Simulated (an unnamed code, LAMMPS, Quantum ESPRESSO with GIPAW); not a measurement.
# Melt-quench, DFT and GIPAW on a model fluorine-bearing aluminosilicate glass

Aim: build a small model, relax it by DFT, and compute the NMR parameters of every atom, sorted by its surroundings. The system is a fluorine-bearing aluminosilicate glass of 36 atoms, Si4Al4Na7F7O14.

## 1. Melt and quench

A disordered network takes many picoseconds of dynamics to form, which is cheap only with a classical potential.

4 SiO2, 2 Al2O3 and 7 NaF are placed at random in a cube, melted at 2600 K and cooled at 50 K/ps under a pair potential with partial charges, then annealed from 600 K and put through a short minimisation. The parameters are a working set for making starting structures, not a validated force field for this composition.

File glass.data:

```
glass

36 atoms
5 atom types

0 7.8622 xlo xhi
0 7.8622 ylo yhi
0 7.8622 zlo zhi

Masses

1 28.085 # Si
2 26.982 # Al
3 22.990 # Na
4 18.998 # F
5 15.999 # O

Atoms # charge

1 1 2.4000 1.5493 5.9946 2.1849
2 1 2.4000 7.3961 3.8145 6.6835
3 1 2.4000 6.4438 2.5667 5.3429
4 1 2.4000 1.4676 3.6171 3.1040
5 2 1.8000 3.1037 0.1048 4.1645
6 2 1.8000 4.1746 5.5779 7.3222
7 2 1.8000 7.3337 1.7710 1.2379
8 2 1.8000 0.3696 0.5276 4.1594
9 3 0.6000 6.2350 0.3430 3.1681
10 3 0.6000 4.4162 2.4414 2.9197
11 3 0.6000 1.3050 5.5404 6.8526
12 3 0.6000 5.8076 5.9153 4.3293
13 3 0.6000 4.2136 7.1554 5.8526
14 3 0.6000 6.6342 3.0239 2.8520
15 3 0.6000 4.5734 1.8510 5.6546
16 4 -0.6000 0.9678 1.6327 2.6291
17 4 -0.6000 2.6378 1.6843 1.6042
18 4 -0.6000 3.7458 4.9577 3.5211
19 4 -0.6000 5.9389 5.1468 0.5138
20 4 -0.6000 5.7575 1.9603 7.2043
21 4 -0.6000 4.8884 4.1736 6.0347
22 4 -0.6000 4.2452 0.0393 2.7299
23 5 -1.2000 2.4175 0.1408 6.5753
24 5 -1.2000 3.5094 0.0087 0.8435
[... 9 lines left out ...]
34 5 -1.2000 0.0809 3.2511 0.4303
35 5 -1.2000 2.7772 1.8635 6.3194
36 5 -1.2000 5.3325 2.3718 1.0193
```

File in.glass:

```
units metal
atom_style charge
boundary p p p
read_data glass.data
pair_style hybrid/overlay coul/dsf 0.25 8.0 pedone 5.5
pair_coeff * * coul/dsf
pair_coeff 1 1 pedone 0 1 1 20 # Si-Si
pair_coeff 1 2 pedone 0 1 1 20 # Si-Al
pair_coeff 1 3 pedone 0 1 1 20 # Si-Na
pair_coeff 1 4 pedone 0.272443 2.0067 2.02 1 # Si-F
pair_coeff 1 5 pedone 0.340554 2.0067 2.1 1 # Si-O
pair_coeff 2 2 pedone 0 1 1 20 # Al-Al
pair_coeff 2 3 pedone 0 1 1 20 # Al-Na
pair_coeff 2 4 pedone 0.289265 1.900442 2.084818 0.9 # Al-F
pair_coeff 2 5 pedone 0.361581 1.900442 2.164818 0.9 # Al-O
pair_coeff 3 3 pedone 0 1 1 20 # Na-Na
pair_coeff 3 4 pedone 0.0186904 1.763867 2.926315 5 # Na-F
pair_coeff 3 5 pedone 0.023363 1.763867 3.006315 5 # Na-O
pair_coeff 4 4 pedone 0.042395 1.379316 3.404836 22 # F-F
pair_coeff 4 5 pedone 0.042395 1.379316 3.51014 22 # F-O
pair_coeff 5 5 pedone 0.042395 1.379316 3.618701 22 # O-O
neigh_modify every 1 delay 0 check yes one 4000
minimize 1e-6 1e-6 300 3000
reset_timestep 0
timestep 0.001
velocity all create 2600 6350 mom yes rot yes
thermo_style custom step temp pe press vol density
thermo 5000
fix 1 all nvt temp 2600 2600 0.1
run 20000
unfix 1
timestep 0.002
thermo 1916
dump 1 all custom 4600 quench.dump id type xs ys zs
dump_modify 1 sort id
fix 2 all nvt temp 2600 300 0.1
run 23000
unfix 2
undump 1
thermo 2500
fix 3 all npt temp 600 300 0.1 iso 1.0 1.0 1.0
run 15000
unfix 3
fix 4 all box/relax iso 0.0
minimize 1e-10 1e-8 2000 20000
write_dump all custom final.dump id type xs ys zs modify sort id
```

Run with:

```bash
$ lmp -in in.glass -log none -nocite
```

Numbers of over 12 decimals in the logs are rounded to 6 here.

The program printed:

```text
LAMMPS
  orthogonal box = (0 0 0) to (7.8622 7.8622 7.8622)
  36 atoms
   Step          Temp          E_pair         E_mol          TotEng         Press
         0   0             -117.37121      0             -117.37121      310485.6
        99   0             -368.28208      0             -368.28208     -5656.2466
99 steps with 36 atoms
Minimization stats:
  Stopping criterion = linesearch alpha is zero
  Energy initial, next-to-last, final =
      -117.37121261475   -368.28207919256   -368.28207919256
   Step          Temp          PotEng         Press          Volume        Density
         0   2600          -368.28208      20195.677      485.99552      2.5221632
      5000   2777.446      -357.04542      55881.106      485.99552      2.5221632
     10000   2640.7791     -360.4907       42812.331      485.99552      2.5221632
     15000   3166.8748     -360.62368      36873.827      485.99552      2.5221632
     20000   2276.3171     -358.47571      53798.305      485.99552      2.5221632
20000 steps with 36 atoms
   Step          Temp          PotEng         Press          Volume        Density
     20000   2276.3171     -358.47571      53798.305      485.99552      2.5221632
     21076   1719.6426     -357.57789      20658.887      485.99552      2.5221632
     22992   2735.5657     -360.06304      47436.743      485.99552      2.5221632
     24908   2267.4699     -361.04676      12998.211      485.99552      2.5221632
     26824   2069.3565     -361.13148      7678.8752      485.99552      2.5221632
     28740   1775.199      -361.41725     -5269.8716      485.99552      2.5221632
     30656   1842.887      -363.32125     -23686.873      485.99552      2.5221632
     32572   1397.6125     -364.92587      11339.395      485.99552      2.5221632
     34488   1162.1542     -365.73268     -705.55306      485.99552      2.5221632
     36404   948.93235     -368.00173     -22772.482      485.99552      2.5221632
     38320   817.46773     -368.55031      1468.8484      485.99552      2.5221632
     40236   646.43971     -370.01418     -10279.606      485.99552      2.5221632
     42152   405.38636     -370.76896     -8919.9046      485.99552      2.5221632
     43000   294.2498      -371.39814     -8392.0213      485.99552      2.5221632
23000 steps with 36 atoms
   Step          Temp          PotEng         Press          Volume        Density
     43000   294.2498      -371.39814     -8392.0213      485.99552      2.5221632
     45000   429.32226     -369.3636      -17915.453      517.66668      2.3678557
     47500   575.1502      -370.51066     -4099.1998      469.71197      2.6095993
     50000   596.74299     -370.05824     -3118.8668      501.34817      2.4449277
     52500   388.26325     -371.00002      14354.588      467.41107      2.6224454
     55000   414.86653     -371.16841      4073.0731      478.18911      2.5633374
     57500   347.0048      -371.1293       2046.3553      466.17691      2.6293881
     58000   282.35066     -371.47392      1869.5379      464.2457       2.6403261
15000 steps with 36 atoms
WARNING: Energy due to 1 extra global DOFs will be included in minimizer energies
   Step          Temp          PotEng         Press          Volume        Density
     58000   282.35066     -371.47392      1869.5379      464.2457       2.6403261
     58065   282.35066     -372.0934       3068.2595      463.14258      2.6466148
65 steps with 36 atoms
Minimization stats:
  Stopping criterion = linesearch alpha is zero
  Energy initial, next-to-last, final =
     -371.473923181668  -372.093401411624  -372.093401411624
```

## 2. Relaxation by DFT

NMR parameters follow bond lengths and angles closely, so the start is relaxed by DFT first. Cell and atoms are free.

This step: DFT, PBE, plane waves, PAW, scalar-relativistic, relaxation; PAW set soft_1 (unnamed code).

File input.yaml:

```yaml
crystal:
  lattice:
    - [7.7369816895, 0.0, 0.0]
    - [0.0, 7.7369816895, 0.0]
    - [0.0, 0.0, 7.7369816895]
  atoms:
    - { symbol: Si, position: [0.73057, 0.194852, 0.221021] }
    - { symbol: Si, position: [0.173261, 0.386631, 0.051018] }
    - { symbol: Si, position: [0.858987, 0.244249, 0.830002] }
    - { symbol: Si, position: [0.110993, 0.090424, 0.311429] }
    - { symbol: Al, position: [0.830329, 0.859414, 0.715519] }
    - { symbol: Al, position: [0.97175, 0.750082, 0.108052] }
    - { symbol: Al, position: [0.51481, 0.524981, 0.158672] }
    - { symbol: Al, position: [0.615098, 0.831298, 0.379734] }
    - { symbol: Na, position: [0.218005, 0.753882, 0.414075] }
    - { symbol: Na, position: [0.924897, 0.481263, 0.411799] }
    - { symbol: Na, position: [0.144367, 0.565114, 0.746581] }
    - { symbol: Na, position: [0.487784, 0.949677, 0.991045] }
    - { symbol: Na, position: [0.443968, 0.261056, 0.507976] }
    - { symbol: Na, position: [0.180603, 0.027804, 0.776018] }
    - { symbol: Na, position: [0.519312, 0.563529, 0.751826] }
    - { symbol: F, position: [0.810424, 0.719223, 0.278422] }
    - { symbol: F, position: [0.778278, 0.401979, 0.703155] }
    - { symbol: F, position: [0.254853, 0.487383, 0.510612] }
    - { symbol: F, position: [0.280712, 0.780223, 0.883903] }
    - { symbol: F, position: [0.470664, 0.161393, 0.780092] }
    - { symbol: F, position: [0.665486, 0.5982, 0.996961] }
    - { symbol: F, position: [0.997117, 0.750413, 0.590726] }
    - { symbol: O, position: [0.658891, 0.803399, 0.591206] }
    - { symbol: O, position: [0.772409, 0.215845, 0.01472] }
    - { symbol: O, position: [0.915944, 0.184586, 0.321434] }
    - { symbol: O, position: [0.855846, 0.083379, 0.712542] }
    - { symbol: O, position: [0.051952, 0.317668, 0.882473] }
    - { symbol: O, position: [0.360901, 0.452113, 0.014104] }
    - { symbol: O, position: [0.472211, 0.699101, 0.282626] }
    - { symbol: O, position: [0.061841, 0.542842, 0.127991] }
    - { symbol: O, position: [0.078346, 0.91332, 0.211819] }
    - { symbol: O, position: [0.617144, 0.358959, 0.271104] }
    - { symbol: O, position: [0.904012, 0.819827, 0.916198] }
    - { symbol: O, position: [0.637783, 0.02, 0.267946] }
    - { symbol: O, position: [0.220509, 0.05737, 0.473656] }
    - { symbol: O, position: [0.198188, 0.226959, 0.178236] }
  symmetry: { detect: false }
kpoints:
  mp_grid: { grid: [2, 2, 2] }
scf:
  occupations: { method: fermi_dirac, width: 0.05 }
hamiltonian:
  xc: pbe
  pseudopotentials: { kind: paw, paw: { folder: soft_1 } }
output:
  forces: true
  stress: true
relax:
  f_tol: 0.04
  max_steps: 100
  escape_saddle: false
  cell: { stress_tol: 0.4, fix: [] }
```

Run with:

```bash
$ dft run input.yaml --threads 4 --pin off --max-ram 16384MiB --backend cpu --events-out ev --progress --plain --runs-dir out
```

The program printed:

```text
Engine: dft, x86_64-unknown-linux-gnu
Pseudopotentials: kind: paw
Pseudopotential: Si, paw, valence charge 4, recommended cutoff 420 eV (normal), soft_1/Si.paw
Pseudopotential: Al, paw, valence charge 3, recommended cutoff 420 eV (normal), soft_1/Al.paw
Pseudopotential: Na, paw, valence charge 9, recommended cutoff 420 eV (normal), soft_1/Na.paw
Pseudopotential: F, paw, valence charge 7, recommended cutoff 420 eV (normal), soft_1/F.paw
Pseudopotential: O, paw, valence charge 6, recommended cutoff 420 eV (normal), soft_1/O.paw
Functional definition: PBE
  parameter kappa = 0.804
  parameter beta = 0.066725
  exchange = pbe_x(kappa = kappa, mu = beta*pi^2/3)
  correlation = pbe_c(beta = beta)
Crystal: 36 atoms, lattice volume = 463.143 Å³
Basis set: ecut = 420 eV, 9045 PW (Γ), exchange–correlation on 108×108×108 points (8 copies of the dense FFT grid, shifted against one another)
Bands: 148, of which v1, the nominal top of the filled ones, is band 112 counted from 1 (111 counted from 0)
Symmetry: 1 space group operations
k-points: 8
Non-local potential: Si, projectors of the file, l = 0: 2, l = 1: 2, l = 2: 1
Non-local potential: Al, projectors of the file, l = 0: 2, l = 1: 2, l = 2: 1
Non-local potential: Na, projectors of the file, l = 0: 3, l = 1: 2, l = 2: 1
Non-local potential: F, projectors of the file, l = 0: 2, l = 1: 2, l = 2: 1
Non-local potential: O, projectors of the file, l = 0: 2, l = 1: 2, l = 2: 1
PAW form: soft (Blöchl's): semilocal exchange-correlation on the pseudo side does not see the compensation charge
PAW one-centre angular grid: Si, 110 points (default); XC on 64 Gauss nodes
PAW one-centre angular grid: Al, 110 points (default); XC on 64 Gauss nodes
PAW one-centre angular grid: Na, 110 points (default); XC on 64 Gauss nodes
PAW one-centre angular grid: F, 110 points (default); XC on 64 Gauss nodes
PAW one-centre angular grid: O, 110 points (default); XC on 64 Gauss nodes
Initial density: superposition of atomic densities (chi_scale 0.1, normalization cell, long waves kept (reshape's long-wave potential 0.68 eV rms))
Initial wavefunctions: pseudopotential atomic-orbital guess
Functional: x = pbe(κ = 0.804, μ = 0.219515), c = pbe(β = 0.066725)
SCF iter   1: F=—  HF=-28777.662838 eV  |F-HF|=—  |Δ(HF+E_count)|=         —  Δρ=1.56e-1  dr2=1.10e2  ethr=3.10e-3  ⟨swp⟩=6.0  Hψ=4977  notcnv=0  defer=64
preconditioner: auto → Resta (q_TF=auto, 2.417 Å⁻¹)  ε∞=3.6  [insulator: Δε(μ)=0.379 eV  Ē_g=12.116 eV  σ=0.050 eV  W_gap=0.94  n_scr=92 (ndim 8)  ℏωp=19.5 eV  f_vac=0.001  D(μ)=0.53/eV (n_scr^D=0)  ε∞_Penn≈3.6]
SCF iter   2: F=—  HF=-28749.971852 eV  |F-HF|=—  |Δ(HF+E_count)|=    2.77e1  Δρ=5.48e-2  dr2=2.25e1  ethr=3.10e-3  ⟨swp⟩=3.0  Hψ=2383  notcnv=0  defer=228
SCF iter   3: F=—  HF=-28743.253750 eV  |F-HF|=—  |Δ(HF+E_count)|=    6.72e0  Δρ=1.71e-2  dr2=3.55e0  ethr=3.10e-3  ⟨swp⟩=3.1  Hψ=2308  notcnv=0  defer=238
SCF iter   4: F=—  HF=-28741.952621 eV  |F-HF|=—  |Δ(HF+E_count)|=    1.30e0  Δρ=6.38e-3  dr2=2.72e-1  ethr=1.59e-3  ⟨swp⟩=3.2  Hψ=1864  notcnv=0  defer=244
SCF iter   5: F=—  HF=-28741.894034 eV  |F-HF|=—  |Δ(HF+E_count)|=   5.86e-2  Δρ=3.45e-3  dr2=4.80e-2  ethr=1.21e-4  ⟨swp⟩=3.4  Hψ=1920  notcnv=0  defer=244
SCF iter   6: F=—  HF=-28741.881735 eV  |F-HF|=—  |Δ(HF+E_count)|=   1.23e-2  Δρ=5.63e-4  dr2=2.77e-3  ethr=2.14e-5  ⟨swp⟩=2.1  Hψ=2162  notcnv=0  defer=244
SCF iter   7: F=—  HF=-28741.881727 eV  |F-HF|=—  |Δ(HF+E_count)|=   8.01e-6  Δρ=3.80e-4  dr2=4.54e-4  ethr=1.24e-6  ⟨swp⟩=2.0  Hψ=1772  notcnv=0  defer=244
SCF iter   8: F=—  HF=-28741.881666 eV  |F-HF|=—  |Δ(HF+E_count)|=   6.05e-5  Δρ=9.21e-5  dr2=3.74e-5  ethr=2.03e-7  ⟨swp⟩=2.1  Hψ=1817  notcnv=0  defer=244
SCF iter   9: F=—  HF=-28741.882674 eV  |F-HF|=—  |Δ(HF+E_count)|=   1.01e-3  Δρ=3.79e-5  dr2=4.90e-6  ethr=1.67e-8  ⟨swp⟩=2.0  Hψ=1772  notcnv=0  defer=244
[...]
--- Per-component energies (eV) ---
  E_band       = -2295.560810
  E_kinetic    = 4856.636344
  E_local      = -22463.382090  (includes V_loc(G=0)·N_el)
  E_nonlocal   = 3417.448969
  E_hartree    = 8183.208366
  E_xc         = -2194.065734
  E_vxc        = -2632.611303  (∫ρ·V_xc dr)
  E_paw        = -9700.633407  (= ΣΔE_a)
  E_vpaw       = -1840.085322  (= ΣTr[D̂ρ^β])
  E_aug_tail   = 0.016287  (compensation charges beyond the density's cutoff)
  E_ewald      = -10844.284476
  E_smearing   = -0.000000  (= −TS)
  E_closure    = -0.000000  (closes the sum)
  Σ components = -28745.055740   (vs F -28745.055740, Δ=0.00e0)
--- Forces (eV/Å), atoms counted from 1 ---
  atom   1  Si     0.00047865     0.00782182    -0.00031661
  atom   2  Si     0.00715874     0.00771210     0.01068146
  atom   3  Si    -0.00232978    -0.00755771     0.00352715
  atom   4  Si     0.00626127    -0.00878640    -0.01819570
  atom   5  Al     0.00777420    -0.00808600     0.01277409
  atom   6  Al     0.01114040     0.00571212    -0.01371587
  atom   7  Al    -0.00650069    -0.01175968    -0.00789286
  atom   8  Al     0.00943291     0.00254680     0.00496490
  atom   9  Na    -0.00607537    -0.00215730    -0.00089105
  atom  10  Na     0.00157346    -0.00194896    -0.00700309
  atom  11  Na     0.00113567    -0.00672564     0.00550098
  atom  12  Na     0.00253876     0.00631706    -0.00036586
  atom  13  Na    -0.00114854     0.00586904    -0.00427473
  atom  14  Na     0.00225760     0.00097328     0.00630278
[...]
atom  32  O      0.00730808     0.00357067     0.00421088
  atom  33  O     -0.00241240    -0.00112009     0.00216114
  atom  34  O     -0.00793791    -0.01337258     0.00182939
  atom  35  O      0.00538858     0.00170879    -0.00928716
  atom  36  O     -0.00383429     0.00310319     0.00281732
  max |Σ_I F_I| component: 1.68e-5 eV/Å
--- Stress (GPa, compression-positive) ---
        0.099331       0.030245      -0.060048
        0.030242      -0.000970      -0.017663
       -0.060043      -0.017661       0.008744
  P = ⅓ Tr σ = 0.0357 GPa (0.357 kbar)
--- Relaxed structure (25 steps of the walk, 25 accepted, 2 SCFs on fresh bases) ---
  F+E_penalty+E_count = -28745.05574022 eV   max|allowed force component| = 1.820e-2 eV/Å   (the final SCF, on the basis selected at the relaxed cell)
  cell:  # Å, volume = 516.3852 Å³
    - [8.399543, 0.188887, -0.359792]
    - [0.188887, 7.814245, -0.106776]
    - [-0.359792, -0.106776, 7.888336]
  atoms:
    - { symbol: Si, position: [0.722367, 0.206863, 0.217226] }
    - { symbol: Si, position: [0.149580, 0.401259, 0.098331] }
    - { symbol: Si, position: [0.879856, 0.229187, 0.863921] }
    - { symbol: Si, position: [0.072879, 0.092641, 0.307193] }
    - { symbol: Al, position: [0.874215, 0.849063, 0.701987] }
    - { symbol: Al, position: [0.949147, 0.749981, 0.106872] }
    - { symbol: Al, position: [0.495548, 0.548549, 0.154162] }
    - { symbol: Al, position: [0.633031, 0.846178, 0.364645] }
    - { symbol: Na, position: [0.271353, 0.759397, 0.482631] }
    - { symbol: Na, position: [0.999228, 0.463297, 0.455969] }
    - { symbol: Na, position: [0.164689, 0.607400, 0.800470] }
    - { symbol: Na, position: [0.551655, 0.909392, 0.832979] }
    - { symbol: Na, position: [0.395041, 0.215298, 0.454810] }
    - { symbol: Na, position: [0.217027, 0.079742, 0.756542] }
    - { symbol: Na, position: [0.497754, 0.444402, 0.757693] }
    - { symbol: F, position: [0.793124, 0.744063, 0.249009] }
    - { symbol: F, position: [0.780686, 0.363445, 0.735189] }
    - { symbol: F, position: [0.265166, 0.468717, 0.572164] }
    - { symbol: F, position: [0.319155, 0.811229, 0.771218] }
    - { symbol: F, position: [0.464006, 0.169028, 0.734742] }
    - { symbol: F, position: [0.582899, 0.615864, 0.977892] }
    - { symbol: F, position: [1.006396, 0.731349, 0.578335] }
    - { symbol: O, position: [0.691751, 0.846653, 0.580573] }
    - { symbol: O, position: [0.765269, 0.195597, 0.014081] }
    - { symbol: O, position: [0.898619, 0.205902, 0.331293] }
    - { symbol: O, position: [0.928482, 0.061954, 0.756401] }
    - { symbol: O, position: [0.045731, 0.330031, 0.921910] }
    - { symbol: O, position: [0.317223, 0.467874, 0.044462] }
    - { symbol: O, position: [0.475146, 0.717413, 0.299542] }
    - { symbol: O, position: [0.049002, 0.558863, 0.183887] }
    - { symbol: O, position: [0.038908, 0.938970, 0.169397] }
    - { symbol: O, position: [0.616803, 0.380844, 0.250774] }
    - { symbol: O, position: [0.899208, 0.738995, 0.891763] }
    - { symbol: O, position: [0.621191, 0.046069, 0.265071] }
    - { symbol: O, position: [0.174341, 0.042552, 0.477404] }
    - { symbol: O, position: [0.181770, 0.240375, 0.224156] }
[key lines of the parts left out:]
SCF converged after 5 iterations
Free energy (F): -28745.055740 eV
Fermi energy:    4.037297 eV
```

It took 2.3 min on 4 threads of Intel Xeon 6975P-C (Granite Rapids), shared host; peak memory 1.9 GiB.

(Part 1 of 3 ends here.)

[Banner, clock, file and message-heading lines were taken out of the pw.x and gipaw.x logs.]

[Logs are printed without paths, hosts, clocks, repeated set-up lines and the standing remarks that a program may print on its own settings, such as how far it seeks lower states.]

[Hosts, paths, dates, database ids (printed as entryN), source tags and the programs' standing remarks are cut or masked in the printed files.]

[Where a shifted k mesh is named, it is that of the shielding runs; field gradients and relaxations by the unnamed code can have run on the unshifted mesh.]

[This study's Quantum ESPRESSO runs used a patched development version (8.0dev).]
